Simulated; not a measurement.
# LiF (001) on Pt(100): work function and capacitance, part 3 of 7

Aim: how a film of LiF (001) changes the work function of Pt(100), and how thick it looks to a field.

Plane-wave DFT, PBE-D3(BJ), built-in PAW.

So far, work function, upper face (eV): step 2 (the bare metal) 5.58; step 3 (6 atoms, units 1) 5.34.

## Step 7: Field on, atoms free, 6 atoms, units 1, field 0.1 V/Å

This step: plane-wave DFT, PBE-D3(BJ), built-in PAW.

Now the atoms may follow the field. A weak field makes forces of meV/Å to tens of meV/Å, so the force tolerance is set well below the usual one.

File input.yaml:

```yaml
crystal:
  lattice:
    - [2.84964033, 0.0, 0.0]
    - [0.0, 2.84964033, 0.0]
    - [0.0, 0.0, 26.5232486265]
  atoms:
    - { symbol: Pt, position: [0.5, 0.5, 0.3393249495] }
    - { symbol: Pt, position: [0.0, 0.0, 0.4116042883] }
    - { symbol: Pt, position: [0.5, 0.5, 0.4821348465] }
    - { symbol: Pt, position: [0.0, 0.0, 0.5520430212] }
    - { symbol: Li, position: [0.0, 0.0, 0.6673194006] }
    - { symbol: F, position: [0.5, 0.5, 0.6683203523] }
kpoints:
  mp_grid: { grid: [12, 12, 1] }
hamiltonian:
  xc: pbe
  dispersion: d3bj
scf:
  occupations: { method: fermi_dirac, width: 0.1 }
  convergence: { dr2_threshold: 1.0e-10 }
efield:
  axis: 3
  dipole_correction: true
  ramp_position: 0.9682
  ramp_width: 0.0673
  amplitude: 0.1
relax:
  f_tol: 0.001
  max_steps: 60
  constraints: [{ sites: [0, 1] }]
output:
  write_potential: true
  write_density: true
  volumetric_format: npy
```

Run with:

```
$ dft run input.yaml --threads 4 --pin off --max-ram 8192MiB --backend cpu --events-out ev --progress --plain --runs-dir out
```

Numbers of over 12 decimals in the logs are rounded to 6 here.

What it wrote:

```text
[...]
Crystal: 6 atoms, lattice volume = 215.381 Å³
Basis set: ecut = 420 eV, 4253 PW (Γ), exchange–correlation on 40×40×360 points (8 copies of the dense FFT grid, shifted against one another)
Bands: 50, of which v1, the nominal top of the filled ones, is band 41 counted from 1 (40 counted from 0)
Symmetry: 8 space group operations
[...]
k-points: 28 of 144
[...]
SCF iter   1: F=—  HF=-51112.030367 eV  |F-HF|=—  |Δ(HF+E_count)|=         —  Δρ=6.66e-2  dr2=1.93e1  ethr=3.10e-3  p=0.052 e·Å  D=4.40e-2 V/Å  ΔV_dip=-1.17 eV  dr2_dipole=1.30e0  V_vac-E_F(+/−)=5.34/4.09 eV  ⟨swp⟩=7.9  Hψ=5785  notcnv=0  defer=12
[...]
SCF iter  19: F=-51108.574398 eV  HF=-51108.574398 eV  |F-HF|=2.04e-10  |Δ(HF+E_count)|=   1.86e-9  Δρ=9.62e-8  dr2=3.40e-11  ethr=1.00e-12  p=0.057 e·Å  D=4.78e-2 V/Å  ΔV_dip=-1.27 eV  dr2_dipole=3.51e-13  V_vac-E_F(+/−)=6.08/4.93 eV  ⟨swp⟩=6.2  Hψ=7262  notcnv=0
SCF 1 converged in 19 iterations: F = -51108.574398 eV  dr2 = 3.40e-11
[...]
relax step   1: F+E_penalty+E_count = -51108.57439792 eV  Δ(F+E_penalty+E_count) = +0.000e0 eV  max|allowed force component| = 4.367e-2 eV/Å  Δτ_max = 0.0000 Å  (19 SCF iters, accepted)
[...]
SCF iter  10: F=-51108.574604 eV  HF=-51108.574604 eV  |F-HF|=7.28e-11  |Δ(HF+E_count)|=   2.20e-9  Δρ=5.97e-8  dr2=2.83e-11  ethr=1.00e-12  p=0.063 e·Å  D=5.31e-2 V/Å  ΔV_dip=-1.41 eV  dr2_dipole=9.09e-14  V_vac-E_F(+/−)=5.94/4.93 eV  ⟨swp⟩=7.2  Hψ=7050  notcnv=0
SCF 2 converged in 10 iterations: F = -51108.574604 eV  dr2 = 2.83e-11
relax step   2: F+E_penalty+E_count = -51108.57460382 eV  Δ(F+E_penalty+E_count) = -2.059e-4 eV  max|allowed force component| = 1.311e-2 eV/Å  Δτ_max = 0.0195 Å  (10 SCF iters, accepted)
SCF iter   1: F=—  HF=-51108.575113 eV  |F-HF|=—  |Δ(HF+E_count)|=         —  Δρ=3.39e-4  dr2=1.15e-3  ethr=9.52e-6  p=0.063 e·Å  D=5.31e-2 V/Å  ΔV_dip=-1.41 eV  dr2_dipole=1.12e-4  V_vac-E_F(+/−)=5.93/4.93 eV  ⟨swp⟩=2.4  Hψ=2539  notcnv=0  defer=45
[...]
SCF iter  10: F=-51108.574640 eV  HF=-51108.574640 eV  |F-HF|=4.87e-10  |Δ(HF+E_count)|=   2.85e-9  Δρ=1.29e-7  dr2=8.53e-11  ethr=1.00e-12  p=0.062 e·Å  D=5.20e-2 V/Å  ΔV_dip=-1.38 eV  dr2_dipole=5.26e-13  V_vac-E_F(+/−)=5.96/4.93 eV  ⟨swp⟩=7.1  Hψ=7106  notcnv=0
SCF 3 converged in 10 iterations: F = -51108.574640 eV  dr2 = 8.53e-11
relax step   3: F+E_penalty+E_count = -51108.57463986 eV  Δ(F+E_penalty+E_count) = -3.604e-5 eV  max|allowed force component| = 4.435e-3 eV/Å  Δτ_max = 0.0098 Å  (10 SCF iters, accepted)
SCF iter   1: F=—  HF=-51108.574932 eV  |F-HF|=—  |Δ(HF+E_count)|=         —  Δρ=6.74e-5  dr2=5.53e-5  ethr=3.35e-7  p=0.062 e·Å  D=5.20e-2 V/Å  ΔV_dip=-1.38 eV  dr2_dipole=1.34e-5  V_vac-E_F(+/−)=5.97/4.93 eV  ⟨swp⟩=2.1  Hψ=2367  notcnv=0  defer=45
[...]
SCF iter   8: F=-51108.574643 eV  HF=-51108.574643 eV  |F-HF|=3.27e-10  |Δ(HF+E_count)|=   1.45e-9  Δρ=8.75e-8  dr2=3.70e-11  ethr=1.00e-12  p=0.062 e·Å  D=5.19e-2 V/Å  ΔV_dip=-1.38 eV  dr2_dipole=1.51e-13  V_vac-E_F(+/−)=5.97/4.93 eV  ⟨swp⟩=7.2  Hψ=7153  notcnv=0
SCF 4 converged in 8 iterations: F = -51108.574643 eV  dr2 = 3.70e-11
relax step   4: F+E_penalty+E_count = -51108.57464260 eV  Δ(F+E_penalty+E_count) = -2.740e-6 eV  max|allowed force component| = 3.478e-4 eV/Å  Δτ_max = 0.0014 Å  (8 SCF iters, accepted)
[...]
SCF converged after 8 iterations
Free energy (F): -51108.574643 eV
[...]
Internal energy: -51108.364627 eV  (E = F + TS)
E sigma→0 (E₀):  -51108.469635 eV
Entropy (-TS):   -0.210015 eV (-35.003 meV/atom)
Fermi energy:    3.226643 eV
Dipole field:    D = 0.051939 V/Å  (p = 0.061821 e·Å, saw-weighted, corrected)
Work function:   not extracted (applied field tilts the vacuum); planar V_es + V_field profile in the machine report
[...]
--- Forces (eV/Å), atoms counted from 1 ---
  atom   1  Pt     0.00000000     0.00000000     0.38419115
  atom   2  Pt    -0.00000000     0.00000000    -0.38459666
  atom   3  Pt    -0.00000000     0.00000000    -0.00002079
  atom   4  Pt    -0.00000000     0.00000000     0.00034777
  atom   5  Li     0.00000000     0.00000000    -0.00002376
  atom   6  F      0.00000000     0.00000000     0.00009620
  max |Σ_I F_I| component: 6.08e-6 eV/Å
--- Band table (eV; the first three rows and the last of 28) ---
  k-point 0: bands = [... 37 lower, 2.2172, 2.4303, 2.4303, 3.0195, 3.2950, 3.4556, 3.4556, 3.9212, ... 5 higher]
  k-point 1: bands = [... 37 lower, 1.8970, 2.1544, 2.6672, 2.8671, 3.0660, 3.2160, 3.5215, 4.3721, ... 5 higher]
  k-point 2: bands = [... 37 lower, 1.9249, 1.9489, 2.6357, 2.6688, 2.9364, 3.2126, 3.5445, 5.2111, ... 5 higher]
  k-point 27: bands = [... 37 lower, 3.3288, 3.3815, 3.9356, 4.0319, 6.2123, 6.2123, 9.2881, 9.2881, ... 5 higher]
--- Relaxed structure (4 steps of the walk, 4 accepted, 0 SCFs on fresh bases) ---
  F+E_penalty+E_count = -51108.57464260 eV   max|allowed force component| = 3.478e-4 eV/Å
  atoms:
    - { symbol: Pt, position: [0.5, 0.5, 0.339325] }
    - { symbol: Pt, position: [0.0, 0.0, 0.411604] }
    - { symbol: Pt, position: [0.5, 0.5, 0.482134] }
    - { symbol: Pt, position: [0, 0.0, 0.552036] }
    - { symbol: Li, position: [0, 0.0, 0.667340] }
    - { symbol: F, position: [0.5, 0.5, 0.667916] }
```

Elapsed: 60 s, on 4 threads of AMD EPYC (Zen 3), shared host; peak memory 0.67 GiB; 3.4 min of CPU time.

The steps of the relaxation:

```tsv
step	energy less that of the first step (eV)	largest force component (eV/Å)
1	0.0000	0.0437
2	-0.0002	0.0131
3	-0.0002	0.0044
4	-0.0002	0.0003
```

Forces are held to the 8 operations that the run works with; a distortion that breaks them can't arise in this run.

The atoms that moved most (Å):

```tsv
atom	dx	dy	dz	length
F6	0.000	0.000	-0.011	0.011
```

The relaxed structure:

```xyz
6
Lattice="2.8496 0.0000 0.0000 0.0000 2.8496 0.0000 0.0000 0.0000 26.5232" Properties=species:S:1:pos:R:3
Pt    1.4248    1.4248    9.0000
Pt    0.0000    0.0000   10.9171
Pt    1.4248    1.4248   12.7878
Pt    0.0000    0.0000   14.6418
Li    0.0000    0.0000   17.7000
F     1.4248    1.4248   17.7153
```

Numbers from this step:

- energy at zero smearing: -51108.4696 eV
- dipole along the normal: 0.06182 e·Å

The relaxation took 4 steps and lowered the energy by 2.4e-4 eV; the largest force on the free atoms ends at 3.5e-4 eV/Å.

The dipole is 0.0618 e·Å.

## Step 8: Field on, atoms free, 6 atoms, units 1, field -0.1 V/Å

The opposite sign, again from the field-free geometry; the difference of the two cancels what relaxes without a field.

Changes to input.yaml since step 7:

```diff
@@ -25,3 +25,3 @@
   ramp_width: 0.0673
-  amplitude: 0.1
+  amplitude: -0.1
 relax:
```

What it wrote:

```text
[...]
Crystal: 6 atoms, lattice volume = 215.381 Å³
Basis set: ecut = 420 eV, 4253 PW (Γ), exchange–correlation on 40×40×360 points (8 copies of the dense FFT grid, shifted against one another)
Bands: 50, of which v1, the nominal top of the filled ones, is band 41 counted from 1 (40 counted from 0)
Symmetry: 8 space group operations
[...]
k-points: 28 of 144
[...]
SCF iter   1: F=—  HF=-51111.991736 eV  |F-HF|=—  |Δ(HF+E_count)|=         —  Δρ=6.64e-2  dr2=1.90e1  ethr=3.10e-3  p=-0.052 e·Å  D=-4.40e-2 V/Å  ΔV_dip=1.17 eV  dr2_dipole=1.28e0  V_vac-E_F(+/−)=4.13/5.38 eV  ⟨swp⟩=7.9  Hψ=5826  notcnv=0  defer=9
[...]
SCF iter  21: F=-51108.572151 eV  HF=-51108.572151 eV  |F-HF|=8.00e-11  |Δ(HF+E_count)|=  7.86e-10  Δρ=7.56e-8  dr2=1.82e-11  ethr=1.00e-12  p=-0.034 e·Å  D=-2.89e-2 V/Å  ΔV_dip=0.77 eV  dr2_dipole=1.98e-15  V_vac-E_F(+/−)=4.53/6.19 eV  ⟨swp⟩=7.0  Hψ=6873  notcnv=0
SCF 1 converged in 21 iterations: F = -51108.572151 eV  dr2 = 1.82e-11
[...]
relax step   1: F+E_penalty+E_count = -51108.57215054 eV  Δ(F+E_penalty+E_count) = +0.000e0 eV  max|allowed force component| = 4.437e-2 eV/Å  Δτ_max = 0.0000 Å  (21 SCF iters, accepted)
[...]
SCF iter  10: F=-51108.572360 eV  HF=-51108.572360 eV  |F-HF|=3.64e-10  |Δ(HF+E_count)|=   1.19e-9  Δρ=7.60e-8  dr2=4.41e-11  ethr=1.00e-12  p=-0.041 e·Å  D=-3.44e-2 V/Å  ΔV_dip=0.91 eV  dr2_dipole=2.29e-14  V_vac-E_F(+/−)=4.68/6.19 eV  ⟨swp⟩=7.2  Hψ=7059  notcnv=0
SCF 2 converged in 10 iterations: F = -51108.572360 eV  dr2 = 4.41e-11
relax step   2: F+E_penalty+E_count = -51108.57236037 eV  Δ(F+E_penalty+E_count) = -2.098e-4 eV  max|allowed force component| = 1.354e-2 eV/Å  Δτ_max = 0.0209 Å  (10 SCF iters, accepted)
SCF iter   1: F=—  HF=-51108.572896 eV  |F-HF|=—  |Δ(HF+E_count)|=         —  Δρ=3.46e-4  dr2=1.23e-3  ethr=9.95e-6  p=-0.041 e·Å  D=-3.44e-2 V/Å  ΔV_dip=0.91 eV  dr2_dipole=1.24e-4  V_vac-E_F(+/−)=4.68/6.19 eV  ⟨swp⟩=2.7  Hψ=2544  notcnv=0  defer=45
[...]
SCF iter  10: F=-51108.572399 eV  HF=-51108.572399 eV  |F-HF|=4.07e-10  |Δ(HF+E_count)|=   1.83e-9  Δρ=1.32e-7  dr2=8.18e-11  ethr=1.00e-12  p=-0.039 e·Å  D=-3.32e-2 V/Å  ΔV_dip=0.88 eV  dr2_dipole=6.90e-13  V_vac-E_F(+/−)=4.65/6.19 eV  ⟨swp⟩=7.7  Hψ=7128  notcnv=0
SCF 3 converged in 10 iterations: F = -51108.572399 eV  dr2 = 8.18e-11
relax step   3: F+E_penalty+E_count = -51108.57239915 eV  Δ(F+E_penalty+E_count) = -3.878e-5 eV  max|allowed force component| = 4.371e-3 eV/Å  Δτ_max = 0.0100 Å  (10 SCF iters, accepted)
SCF iter   1: F=—  HF=-51108.572717 eV  |F-HF|=—  |Δ(HF+E_count)|=         —  Δρ=6.40e-5  dr2=4.87e-5  ethr=2.82e-7  p=-0.039 e·Å  D=-3.32e-2 V/Å  ΔV_dip=0.88 eV  dr2_dipole=1.21e-5  V_vac-E_F(+/−)=4.65/6.19 eV  ⟨swp⟩=2.1  Hψ=2398  notcnv=0  defer=45
[...]
SCF iter   8: F=-51108.572402 eV  HF=-51108.572402 eV  |F-HF|=4.22e-10  |Δ(HF+E_count)|=   1.18e-9  Δρ=7.65e-8  dr2=2.88e-11  ethr=1.00e-12  p=-0.039 e·Å  D=-3.31e-2 V/Å  ΔV_dip=0.88 eV  dr2_dipole=4.93e-15  V_vac-E_F(+/−)=4.65/6.19 eV  ⟨swp⟩=7.0  Hψ=7133  notcnv=0
SCF 4 converged in 8 iterations: F = -51108.572402 eV  dr2 = 2.88e-11
relax step   4: F+E_penalty+E_count = -51108.57240176 eV  Δ(F+E_penalty+E_count) = -2.607e-6 eV  max|allowed force component| = 3.573e-4 eV/Å  Δτ_max = 0.0012 Å  (8 SCF iters, accepted)
[...]
SCF converged after 8 iterations
Free energy (F): -51108.572402 eV
[...]
Internal energy: -51108.362326 eV  (E = F + TS)
E sigma→0 (E₀):  -51108.467364 eV
Entropy (-TS):   -0.210076 eV (-35.013 meV/atom)
Fermi energy:    3.253126 eV
Dipole field:    D = -0.033101 V/Å  (p = -0.039399 e·Å, saw-weighted, corrected)
Work function:   not extracted (applied field tilts the vacuum); planar V_es + V_field profile in the machine report
[...]
--- Forces (eV/Å), atoms counted from 1 ---
  atom   1  Pt    -0.00000000     0.00000000     0.38607492
  atom   2  Pt     0.00000000     0.00000000    -0.38567957
  atom   3  Pt     0.00000000     0.00000000     0.00002902
  atom   4  Pt     0.00000000     0.00000000    -0.00035734
  atom   5  Li     0.00000000     0.00000000     0.00002861
  atom   6  F     -0.00000000     0.00000000    -0.00010014
  max |Σ_I F_I| component: 4.52e-6 eV/Å
--- Band table (eV; the first three rows and the last of 28) ---
  k-point 0: bands = [... 37 lower, 2.2441, 2.4572, 2.4572, 3.0461, 3.3215, 3.4822, 3.4822, 3.9555, ... 5 higher]
  k-point 1: bands = [... 37 lower, 1.9233, 2.1771, 2.6941, 2.8937, 3.0935, 3.2426, 3.5480, 4.4044, ... 5 higher]
  k-point 2: bands = [... 37 lower, 1.9535, 1.9719, 2.6622, 2.6958, 2.9608, 3.2391, 3.5710, 5.2444, ... 5 higher]
  k-point 27: bands = [... 37 lower, 3.3552, 3.4086, 3.9616, 4.0594, 6.2393, 6.2393, 9.3152, 9.3152, ... 5 higher]
--- Relaxed structure (4 steps of the walk, 4 accepted, 0 SCFs on fresh bases) ---
  F+E_penalty+E_count = -51108.57240176 eV   max|allowed force component| = 3.573e-4 eV/Å
  atoms:
    - { symbol: Pt, position: [0.5, 0.5, 0.339325] }
    - { symbol: Pt, position: [0.0, 0.0, 0.411604] }
    - { symbol: Pt, position: [0.5, 0.5, 0.482139] }
    - { symbol: Pt, position: [0, 0.0, 0.552052] }
    - { symbol: Li, position: [0, 0.0, 0.667333] }
    - { symbol: F, position: [0.5, 0.5, 0.668762] }
```

It took 65 s on 4 threads; peak memory 0.66 GiB.

Relaxation path:

```tsv
step	energy less that of the first step (eV)	largest force component (eV/Å)
1	0.0000	0.0444
2	-0.0002	0.0135
3	-0.0002	0.0044
4	-0.0003	0.0004
```

Forces are held to the 8 operations that the run works with; a distortion that breaks them can't arise in this run.

The atoms that moved most (Å):

```tsv
atom	dx	dy	dz	length
F6	0.000	0.000	0.012	0.012
```

Final coordinates:

```xyz
6
Lattice="2.8496 0.0000 0.0000 0.0000 2.8496 0.0000 0.0000 0.0000 26.5232" Properties=species:S:1:pos:R:3
Pt    1.4248    1.4248    9.0000
Pt    0.0000    0.0000   10.9171
Pt    1.4248    1.4248   12.7879
Pt    0.0000    0.0000   14.6422
Li    0.0000    0.0000   17.6998
F     1.4248    1.4248   17.7377
```

Numbers from this step:

```
energy at zero smearing : -51108.4674 eV
dipole along the normal : -0.03940 e·Å
```

The relaxation took 4 steps and lowered the energy by 2.5e-4 eV; the largest force on the free atoms ends at 3.6e-4 eV/Å.

The dipole is -0.0394 e·Å.

## Step 9: Response with the atoms relaxed, 6 atoms, units 1

This step: plane-wave DFT, PBE-D3(BJ), built-in PAW; a film on a metal in a field, atoms relaxed.

The two relaxed runs give the static response.

Numbers from this step:

```yaml
equivalent_conductor_thickness_p_eps_0ae: 11.28 Å
distance_between_the_outer_atoms: 8.738 Å
vacuum_equivalent_thickness: -1.016 Å
film_thickness: 3.096 Å
```

Local field over the applied field, running mean. From the potentials at -0.1 and 0.1 V/Å; running mean over 1.917 and then 2.015 Å. Local field over applied field against z:

```tsv
z (Å)	local field over applied field
4.5	0.996
5.0	0.989
5.5	0.970
6.0	0.926
6.5	0.838
7.0	0.695
7.5	0.511
8.0	0.317
8.5	0.156
9.0	0.0543
9.5	0.00766
10.0	-0.00288
10.5	-0.00195
11.0	2.3e-4
11.5	0.00277
12.0	0.00224
12.5	6.5e-4
13.0	5.3e-4
13.5	0.00118
14.0	0.0118
14.5	0.0449
15.0	0.0713
15.5	-0.0473
16.0	-0.0391
16.5	0.0846
17.0	0.0928
17.5	0.390
18.0	0.436
18.5	0.306
19.0	0.477
19.5	0.530
20.0	0.713
20.5	0.944
21.0	0.987
21.5	0.997
22.0	0.999
```

From the metal's top layer to the film's top atom it is 3.1 Å, gap included. Seen from far outside, the potential is that of a bare conductor whose surface lies 1.02 Å over the top atom: the vacuum-equivalent thickness, -1.02 Å.

[end of part 3 of 7]

[Logs are printed without paths, hosts, clocks, repeated set-up lines and the standing remarks that a program may print on its own settings, such as how far it seeks lower states.]

[Hosts, paths, dates, database ids (printed as entryN), source tags and the programs' standing remarks are cut or masked in the printed files.]

[Maps of the electrostatic potential energy from the program leave out the sawtooth potential of an applied field or a dipole correction, so their vacuum need not be flat; planar profiles and work functions include it.]
